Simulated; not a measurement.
# Simulated STM of Rh(110)-(1x3)-Mn surface alloy, part 5 of 5

Aim: Tersoff-Hamann images and vacuum spectra of Rh(110)-(1x3)-Mn surface alloy.

Plane-wave DFT, PBE, built-in PAW (the session's first sound run).

So far, work function, upper face (eV): step 2 (relaxation, PBE) 4.37; step 3 (band densities for the images, PBE) 4.37; step 4 (another functional: hamiltonian.xc = "lda") 4.73; step 5 (another functional: hamiltonian.xc = "r2scan") 4.28.

### Step 7. Varying the input

This step: plane-wave DFT, PBE, built-in PAW; Tersoff-Hamann images, but for the change named below.

Another changed input: it repeats the earlier run that gave the images with hamiltonian.dispersion to d4 and kpoints.mp_grid.shift to [0.5, 0.5, 0.0]; its output block differs too.

input.yaml reads:

```yaml
crystal:
  lattice:
    - [11.4, 0.0, 0.0]
    - [0.0, 2.6870057685, 0.0]
    - [0.0, 0.0, 22.674011537]
  atoms:
    - { symbol: Rh, position: [1.7e-09, 0.0, 0.374878525] }
    - { symbol: Rh, position: [0.3333333317, 0.0, 0.374878525] }
    - { symbol: Rh, position: [0.6666666667, 0.0, 0.374878525] }
    - { symbol: Rh, position: [0.1666666667, 0.5, 0.4341315108] }
    - { symbol: Rh, position: [0.5000000017, 0.5, 0.4341315108] }
    - { symbol: Rh, position: [0.8333333317, 0.5, 0.4341315108] }
    - { symbol: Rh, position: [0.0001298589, 0.0, 0.4915868864] }
    - { symbol: Rh, position: [0.3332034744, 0.0, 0.4915868864] }
    - { symbol: Rh, position: [0.6666666667, 0.0, 0.4923353459] }
    - { symbol: Rh, position: [0.1666666667, 0.5, 0.5559940945] }
    - { symbol: Rh, position: [0.5038692779, 0.5, 0.5574279023] }
    - { symbol: Rh, position: [0.8294640555, 0.5, 0.5574279023] }
    - { symbol: Rh, position: [-0.0010178659, 0.0, 0.6077581772] }
    - { symbol: Rh, position: [0.3343511993, 0.0, 0.6077581772] }
    - { symbol: Mn, position: [0.6666666667, 0.0, 0.6072051896], spin: 3.5 }
magnetization:
  spin_polarized: true
kpoints:
  mp_grid: { grid: [6, 22, 1], shift: [0.5, 0.5, 0.0] }
hamiltonian:
  xc: pbe
  dispersion: d4
scf:
  occupations: { method: fermi_dirac, width: 0.05 }
  convergence: { dr2_threshold: 1.0e-09 }
  n_extra_bands: 30
efield:
  axis: 3
  dipole_correction: true
  ramp_position: 0.97
  ramp_width: 0.06
output:
  band_densities: [{ e_range: [-0.4, 0] }, { e_range: [0, 0.4] }]
  write_potential: true
  write_density: true
  volumetric_format: npy
```

On the command line:

```console
dft run input.yaml --threads 8 --pin off --max-ram 12288MiB --backend cpu --events-out ev --progress --plain --runs-dir out
```

Numbers of over 12 decimals in the logs are rounded to 6 here.

What it wrote:

```text
[...]
Crystal: 15 atoms, lattice volume = 694.547 Å³
Basis set: ecut = 420 eV, 13661 PW (Γ)
Bands: 157, of which v1, the nominal top of the filled ones, is band 127 counted from 1 (126 counted from 0)
Symmetry: 4 space group operations
k-points: 33 of 132
[...]
Starting moments: Σ|m| = 3.5 μB on 1 of 15 sites
[...]
SCF iter   1: F=—  HF=-93545.451928 eV  |F-HF|=—  |Δ(HF+E_count)|=         —  Δρ=2.97e-2 (↑2.97e-2 ↓2.86e-2)  dr2=3.50e1  dr2_m=3.20e-1  M=3.695 μB ∫|m|=4.370 μB  β_m=1.00  ethr=3.10e-3  p=-0.000 e·Å  D=-4.18e-6 V/Å  ΔV_dip=0.00 eV  dr2_dipole=1.03e0  V_vac-E_F(+/−)=5.79/5.79 eV  ⟨swp⟩=8.3  Hψ=44698  notcnv=0  defer=230
[...]
SCF iter  20: F=-93539.217083 eV  HF=-93539.217083 eV  |F-HF|=8.00e-10  |Δ(HF+E_count)|=  5.53e-10  Δρ=7.03e-8 (↑7.03e-8 ↓6.83e-8)  dr2=2.22e-10  dr2_m=1.53e-11  M=2.287 μB ∫|m|=5.890 μB  ethr=1.00e-12  p=0.029 e·Å  D=7.44e-3 V/Å  ΔV_dip=-0.17 eV  dr2_dipole=3.12e-12  V_vac-E_F(+/−)=4.37/4.54 eV  ⟨swp⟩=13.0  Hψ=40623  notcnv=0
SCF 1 converged in 20 iterations: F = -93539.217083 eV  dr2 = 2.22e-10
[...]
SCF converged after 20 iterations
Magnetization: 2.2870 μB (127.6435 up, 125.3565 down)
Absolute magnetization: 5.8816 μB (∫|ρ↑−ρ↓|, with the PAW one-centre terms)
[...]
Per-site moments (μB) at R_I (Å): [(0.019042, 1.091577), (0.019042, 1.091577), (-0.471010, 1.098577), (0.025921, 1.099645), (-0.107535, 1.100515), (-0.107535, 1.100515), (-0.065133, 1.086567), (-0.065133, 1.086567), (-0.132308, 1.074381), (-0.113280, 1.078575), (-0.099135, 1.053546), (-0.099135, 1.053546), (-0.148087, 1.078575), (-0.148087, 1.078575), (3.566469, 1.053546)]
Free energy (F): -93539.217083 eV
[...]
Internal energy: -93539.001480 eV  (E = F + TS)
E sigma→0 (E₀):  -93539.109282 eV
Entropy (-TS):   -0.215603 eV (-14.374 meV/atom)
Fermi energy:    3.376699 eV
Dipole field:    D = 0.007437 V/Å  (p = 0.028544 e·Å, saw-weighted, corrected)
Work function:   Φ+ = 4.3688 eV   Φ− = 4.5374 eV
[...]
--- Band table (eV; the first three rows and the last of 66) ---
  k-point 0 ↑: bands = [... 123 lower, 2.9029, 2.9238, 3.0109, 3.1426, 3.1802, 3.2678, 3.3691, 3.4370, ... 26 higher]
  k-point 1 ↑: bands = [... 123 lower, 2.8809, 2.9263, 2.9779, 3.0265, 3.2067, 3.2523, 3.3071, 3.4399, ... 26 higher]
  k-point 2 ↑: bands = [... 123 lower, 2.8666, 2.9307, 2.9684, 3.0072, 3.1709, 3.1975, 3.2898, 3.3729, ... 26 higher]
  k-point 32 ↓: bands = [... 123 lower, 3.9412, 3.9971, 4.0136, 4.0489, 4.0739, 4.1210, 4.1253, 4.2940, ... 26 higher]
--- Band densities, each state counted as filled ---
  window                                       electrons  max residual (eV)  cut levels
  e_range: [-0.4, 0]                 5.303030 + 5.454545             3.5e-6           0
  e_range: [0, 0.4]                  5.212121 + 4.393939             1.2e-5           0
```

The job ended after 9 min (8 threads of Arm Neoverse N1, shared host; peak memory 8.9 GiB; 71 min of CPU time).

Numbers from this step:

| Quantity | Value |
| --- | --- |
| energy at zero smearing | -93539.1093 eV |
| total moment | 2.287 μB |
| work function, upper face | 4.369 eV |
| work function, lower face | 4.537 eV |
| dipole along the normal | 0.02854 e·Å |
| decay constant at -0.4 V | 1.171 Å⁻¹ |
| decay constant at +0.4 V | 1.072 Å⁻¹ |
| step between the vacuum levels | -0.1686 eV |

Tip height over the top atom over a1 and a2. Constant current at the density 3.070e-05 e/Å^3, sample bias -0.4 V.

Ten even steps from '0' (3.31 Å) to '9' (3.64 Å):
```
997544689998520135542113689
997534589997520135542113689
997533579997520135542013689
997533579997520135542003689
997533579997410134542003689
987423579997410134542003689
987422479997410134542002589
987422478997410134542002589
987422478987410134542002589
987422478997410134542002589
987422479997410134542002589
987423579997410134542003689
997533579997410134542003689
997533579997520135542003689
997533579997520135542013689
997534589997520135542113689
997544689998520135542113689
997544689998520135542113689
```
Columns: a1 from 0 to 0.975; rows upwards: a2 from 0 to 0.944.

Tip height over the top atom over a1 and a2. Constant current at the density 3.310e-05 e/Å^3, sample bias -0.4 V, tip polarisation 0.4 along the up spin.

Values in Å, 12 rows by 16 columns, each cell a mean:
```
3.63 3.56 3.46 3.47 3.58 3.63 3.58 3.43 3.34 3.43 3.53 3.51 3.39 3.35 3.49 3.60
3.63 3.56 3.45 3.46 3.57 3.63 3.58 3.43 3.34 3.43 3.53 3.50 3.38 3.35 3.48 3.60
3.62 3.55 3.44 3.45 3.57 3.62 3.57 3.42 3.33 3.42 3.52 3.50 3.38 3.34 3.48 3.60
3.62 3.54 3.43 3.44 3.56 3.62 3.56 3.41 3.32 3.41 3.52 3.49 3.37 3.33 3.47 3.59
3.61 3.54 3.42 3.43 3.56 3.61 3.56 3.40 3.31 3.41 3.51 3.49 3.37 3.32 3.46 3.59
3.61 3.54 3.41 3.42 3.55 3.61 3.56 3.40 3.31 3.41 3.51 3.49 3.36 3.32 3.46 3.59
3.61 3.54 3.42 3.43 3.55 3.61 3.56 3.40 3.31 3.41 3.51 3.49 3.36 3.32 3.46 3.59
3.62 3.54 3.42 3.43 3.56 3.62 3.56 3.41 3.32 3.41 3.52 3.49 3.37 3.33 3.47 3.59
3.62 3.55 3.43 3.45 3.57 3.62 3.57 3.42 3.33 3.42 3.52 3.50 3.38 3.34 3.47 3.60
3.62 3.55 3.44 3.46 3.57 3.62 3.57 3.43 3.33 3.42 3.53 3.50 3.38 3.34 3.48 3.60
3.63 3.56 3.45 3.46 3.58 3.63 3.58 3.43 3.34 3.43 3.53 3.51 3.39 3.35 3.49 3.60
3.63 3.56 3.46 3.47 3.58 3.63 3.58 3.44 3.34 3.43 3.53 3.51 3.39 3.36 3.49 3.61
```
Columns: a1 from 0 to 0.975; rows upwards: a2 from 0 to 0.944.

Tip height over the top atom over a1 and a2. Constant current at the density 5.107e-05 e/Å^3, sample bias +0.4 V.

Ten even steps from '_' (3.14 Å) to '@' (3.63 Å):
```
@@%%**--....--**%%@@@@@@%%******##%%%%%%##****##%%@@@@
@@%%**--....--**%%@@@@@@%%******##%%%%%%##****##%%@@@@
@@%%**--__..--**%%@@@@@@%%******##%%%%%%##****##%%@@@@
@@%%++--____--**%%@@@@@@%%******##%%%%%%##****##%%@@@@
@@##++::____--**%%@@@@@@##******##%%%%%%##****##%%@@@@
@@##++::____--++##@@@@%%##******##%%%%%%##****##%%@@@@
%%##++::____::++##@@@@%%##******##%%%%%%##****##%%@@@@
%%##++::____::++##%%@@%%##******##%%%%%%##******%%@@@@
%%##++::____::++##%%@@%%##******##%%%%%%##******%%@@@@
%%##++::____::++##%%@@%%##******##%%%%%%##******%%@@@@
%%##++::____::++##@@@@%%##******##%%%%%%##****##%%@@@@
@@##++::____--++##@@@@%%##******##%%%%%%##****##%%@@@@
@@##++::____--**%%@@@@@@##******##%%%%%%##****##%%@@@@
@@%%++--____--**%%@@@@@@%%******##%%%%%%##****##%%@@@@
@@%%**--__..--**%%@@@@@@%%******##%%%%%%##****##%%@@@@
@@%%**--....--**%%@@@@@@%%******##%%%%%%##****##%%@@@@
@@%%**--....--**%%@@@@@@%%******##%%%%%%##****##%%@@@@
@@%%**--....--**%%@@@@@@%%##****##%%%%%%##****##%%@@@@
```
Columns: a1 from 0 to 0.975; rows upwards: a2 from 0 to 0.944.

Tip height over the top atom over a1 and a2. Constant current at the density 5.584e-05 e/Å^3, sample bias +0.4 V, tip polarisation 0.4 along the up spin.

Ten even steps from '0' (3.13 Å) to '9' (3.63 Å):
```
975311368998766789998767899
975311368998766789998767899
875301357998766789998767899
875200357898766789998767889
875200257898766789998767888
875200257888766789998666788
874200257888766789998666788
874200257888766789998666788
864200257888766789998666788
874200257888766789998666788
874200257888766789998666788
875200257888766789998666788
875200257898766789998767888
875200357898766789998767889
875301357998766789998767899
975311368998766789998767899
975311368998766789998767899
975311368998766789998767899
```
Columns: a1 from 0 to 0.975; rows upwards: a2 from 0 to 0.944.

| quantity | this run | earlier run | difference |
| --- | --- | --- | --- |
| work function, upper face (eV) | 4.369 | 4.368 | 0.0011 |
| work function, lower face (eV) | 4.537 | 4.537 | 8.4e-4 |
| dipole along the normal (e·Å) | 0.02854 | 0.02858 | -3.6e-5 |
| total moment (μB) | 2.287 | 2.321 | -0.034 |
| decay constant at -0.4 V (Å⁻¹) | 1.171 | 1.172 | -5.4e-4 |
| corrugation at -0.4 V, setpoint from 3.5 Å (Å) | 0.3266 | 0.3419 | -0.015 |
| corrugation at -0.4 V, setpoint from 3.5 Å, polarised tip (Å) | 0.3450 | 0.3625 | -0.017 |
| decay constant at +0.4 V (Å⁻¹) | 1.072 | 1.069 | 0.0030 |
| corrugation at +0.4 V, setpoint from 3.5 Å (Å) | 0.5122 | 0.5044 | 0.0078 |

What moves beyond 0.01 in its unit (for the dipole 0.5 % and 5e-5 e·Å, for corrugations under 0.1 Å a tenth of their size): corrugation at -0.4 V, setpoint from 3.5 Å, polarised tip (-0.0175 Å), total moment (-0.0341 μB) and corrugation at -0.4 V, setpoint from 3.5 Å (-0.0152 Å).

### Step 8. What came out

* work function: 4.37 eV
* filled states, sample bias -0.05 V, setpoint the mean density at 3.5 Å: corrugation 0.43 Å, highest over Rh
* filled states, sample bias -0.4 V, setpoint the mean density at 3.5 Å: corrugation 0.34 Å, highest over Rh
* filled states, sample bias -1.2 V, setpoint the mean density at 3.5 Å: corrugation 0.23 Å, highest over Rh
* empty states, sample bias +0.05 V, setpoint the mean density at 3.5 Å: corrugation 0.47 Å, highest 0.8 Å off the nearest upper atom (Rh)
* empty states, sample bias +0.4 V, setpoint the mean density at 3.5 Å: corrugation 0.50 Å, highest over Rh
* empty states, sample bias +1.2 V, setpoint the mean density at 3.5 Å: corrugation 0.27 Å, highest over Rh

In words: The bright spots lie over Rh in the filled states and over a point to the side of Rh or, by bias and height, over Rh in the empty states, with corrugations from 0.23 to 0.50 Å. Between 3 and 5 Å the density falls as exp(−2κz) with κ from 1.02 to 1.20 Å⁻¹, so the current drops by a factor of 7.7 to 11 per ångström. A spin-polarised tip changes the corrugation; over all biases run the largest change is from 0.23 to 0.31 Å. Windows of 0.1 eV or less hold few states of the mesh, so their images are sensitive to sampling. The Tersoff-Hamann model takes an s-wave tip and leaves out forces between tip and sample. The in-plane cell was held at the value typed in, not relaxed. The magnetic order is the one reached from the typed start; other orders were not compared. Spin-orbit coupling is left out, which matters for the bands of elements this heavy.

[Logs are printed without paths, hosts, clocks, repeated set-up lines and the standing remarks that a program may print on its own settings, such as how far it seeks lower states.]

[Hosts, paths, dates, database ids (printed as entryN), source tags and the programs' standing remarks are cut or masked in the printed files.]
